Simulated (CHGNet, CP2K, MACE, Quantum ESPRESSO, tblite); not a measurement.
# Site energies of W in place of Mo in Al(111)/Mo(100) interface (82 atoms) across programs

Aim: compare the energies of W in place of Mo at unlike sites of Al(111)/Mo(100) interface (82 atoms), with plane waves as the reference.

The results are calculated values.

## Step 1: The structure

The cell holds 82 atoms (40 Al and 42 Mo), with edges of 13.05, 11.40 and 9.73 Å. Recipe: fcc Al(111), 2 repeat layers, 20 surface cells, strained -0.56 and -0.47 %; bcc Mo(100), 3 layers, 14 cells, +0.57 and +0.48 %; outer planes 2.58 Å apart and 2.57 Å at the second interface of the periodic stack; minimised with a classical potential (one cell length free). Then the atoms were relaxed with MACE MP-0b3 medium in the fixed cell. Regions: Al, 40 atoms; Mo, 42 atoms.

## Step 2: The reference input

Quantum ESPRESSO 7.5: Kohn-Sham DFT, PBE, SSSP efficiency 1.3.0 pseudopotentials, plane waves. Its input, pw.in, for the unchanged cell:

```
&control
  calculation = 'scf'
  pseudo_dir = './pseudo'
  outdir = './tmp'
  disk_io = 'none'
  tprnfor = .true.
  tstress = .true.
/
&system
  ibrav = 0
  nat = 82
  ntyp = 2
  ecutwfc = 45
  ecutrho = 360
  nosym = .true.
  occupations = 'smearing'
  smearing = 'fd'
  degauss = 0.003675
/
&electrons
  conv_thr = 4.1e-07
  electron_maxstep = 100
  mixing_beta = 0.2
  mixing_mode = 'local-TF'
  diagonalization = 'david'
/
ATOMIC_SPECIES
Al 26.982 Al.upf
Mo 95.950 Mo.upf
CELL_PARAMETERS angstrom
13.04950 0.00000 0.00000
-3.78322 10.75490 0.00000
0.00000 0.00000 9.73076
ATOMIC_POSITIONS crystal
Al 0.02751 0.96756 0.01501
Al 0.87411 0.26821 0.29537
Al 0.80635 0.00059 0.01530
Al 0.72889 0.38228 0.34258
[... 76 atom lines left out ...]
Mo 0.76141 0.41938 0.66870
Mo 0.73368 0.59871 0.83054
K_POINTS gamma
```

```console
$ OMP_NUM_THREADS=1 mpirun -np 4 pw.x -in pw.in > output.txt
```

It took 4.9 min on 4 MPI ranks of Arm Neoverse V1, shared host; peak memory 3.5 GiB; 20 min of CPU time.

It converged with an r.m.s. force component of 0.35 eV/Å and a pressure of -4.1 GPa.

## Step 3: Programs and settings

The levels share the cells and solve them as single points, though not every level runs every cell. CPU time is summed over a level's finished runs, on a host shared with the other runs, so it is rough; the force column is the median over cells of the r.m.s. difference of force components from the reference.

| level | basis or training data | k-points | runs finished | CPU time | peak memory (GiB) | force difference (meV/Å) |
| --- | --- | --- | --- | --- | --- | --- |
| QE, PBE | plane waves, SSSP efficiency, 45/360 Ry | Γ | 4 of 4 | 88 min | 4.4 | reference |
| CP2K double zeta, PBE | DZVP-MOLOPT-SR, GTH-PBE potentials, 600 Ry | Γ | 3 of 3 | - | - | 22 |
| tblite GFN1-xTB | tight binding with its own dispersion term | Γ | 3 of 3 | - | - | 1032 |
| CHGNet 0.3.0 | trained on PBE(+U) plane-wave data | - | 4 of 4 | - | - | 267 |
| MACE MP-0b3 medium | trained on PBE(+U) plane-wave data | - | 4 of 4 | - | - | 353 |

The reference's own r.m.s. force component runs from 350 to 354 meV/Å over these cells. MACE MP-0b3 medium relaxed the atoms, so in the cells that it relaxed its own forces are small, and its entry isn't an independent test there.

## Step 4: The sites

Each changed cell was relaxed with MACE MP-0b3 medium before the single points. Neighbours are the site's nearest atoms before the change.

```tsv
site	nearest atoms	their mean distance (Å)	atoms within 6 Å	largest move on relaxing (Å)	longest force left in the reference (eV/Å)
Mo66	Al2Mo12	3.02	58	0.08	1.13
Mo52	Al5Mo9	2.95	56	0.03	1.23
Mo49	Al5Mo9	2.95	58	0.06	1.24
```

## Step 5: Site energies

All changed cells hold the same atoms, so within one level their energies compare with no chemical potential. Energies in eV, less that of Mo66, the reference's cheapest site; the last column is the largest deviation from the reference once each row's mean is taken off.

```tsv
level	Mo66	Mo52	Mo49	cheapest	largest deviation
QE, PBE	0.00	0.19	0.25	Mo66	-
CP2K double zeta, PBE	0.00	0.17	0.25	Mo66	0.01
tblite GFN1-xTB	0.00	-0.25	-0.39	Mo49	0.36
CHGNet 0.3.0	0.00	0.23	0.22	Mo66	0.04
MACE MP-0b3 medium	0.00	0.15	0.22	Mo66	0.02
```

## Step 6: What came out

In the reference the cheapest site is Mo66 (Al2Mo12) and the dearest Mo49 (Al5Mo9), 0.25 eV higher. 3 of the 4 other levels pick the same cheapest site; tblite GFN1-xTB picks Mo49. CP2K double zeta, PBE follows the reference most closely (0.01 eV at worst) and tblite GFN1-xTB least (0.36 eV).

The other programs at PBE deviate by 0.01 eV at most, the learned potentials by 0.02 to 0.04 eV.

**Limits.** The geometries are those of MACE MP-0b3 medium; forces of up to 1.2 eV/Å remain in the reference, so relaxing in DFT would lower the energies, by amounts that can differ from site to site and can change the order. For MACE MP-0b3 medium alone these are relaxed energies. Defects interact with their periodic images. Only 3 of the 42 Mo sites are compared. Learned potentials don't solve for electrons, so the charge or spin state of a defect can't be set in them. The reference samples only Γ, in a cell whose shortest periodic width is 10 Å. The reference isn't exact: its cutoffs and mesh weren't converged further here. The learned potentials mimic data converged in k, so the sampling error of the reference's coarse mesh counts against them here, while programs on the same mesh share it. CP2K warns in some runs that its smearing reaches the highest orbitals computed, so too few empty orbitals were added. Spin–orbit coupling is left out. The reference has no spin polarisation, so local moments can't form. Where levels are smeared, the DFT runs use Fermi–Dirac occupations at 580 K (0.05 eV), and energies are free energies.

[Logs are printed without paths, hosts, clocks, repeated set-up lines and the standing remarks that a program may print on its own settings, such as how far it seeks lower states.]

[Hosts, paths, dates, database ids (printed as entryN), source tags and the programs' standing remarks are cut or masked in the printed files.]
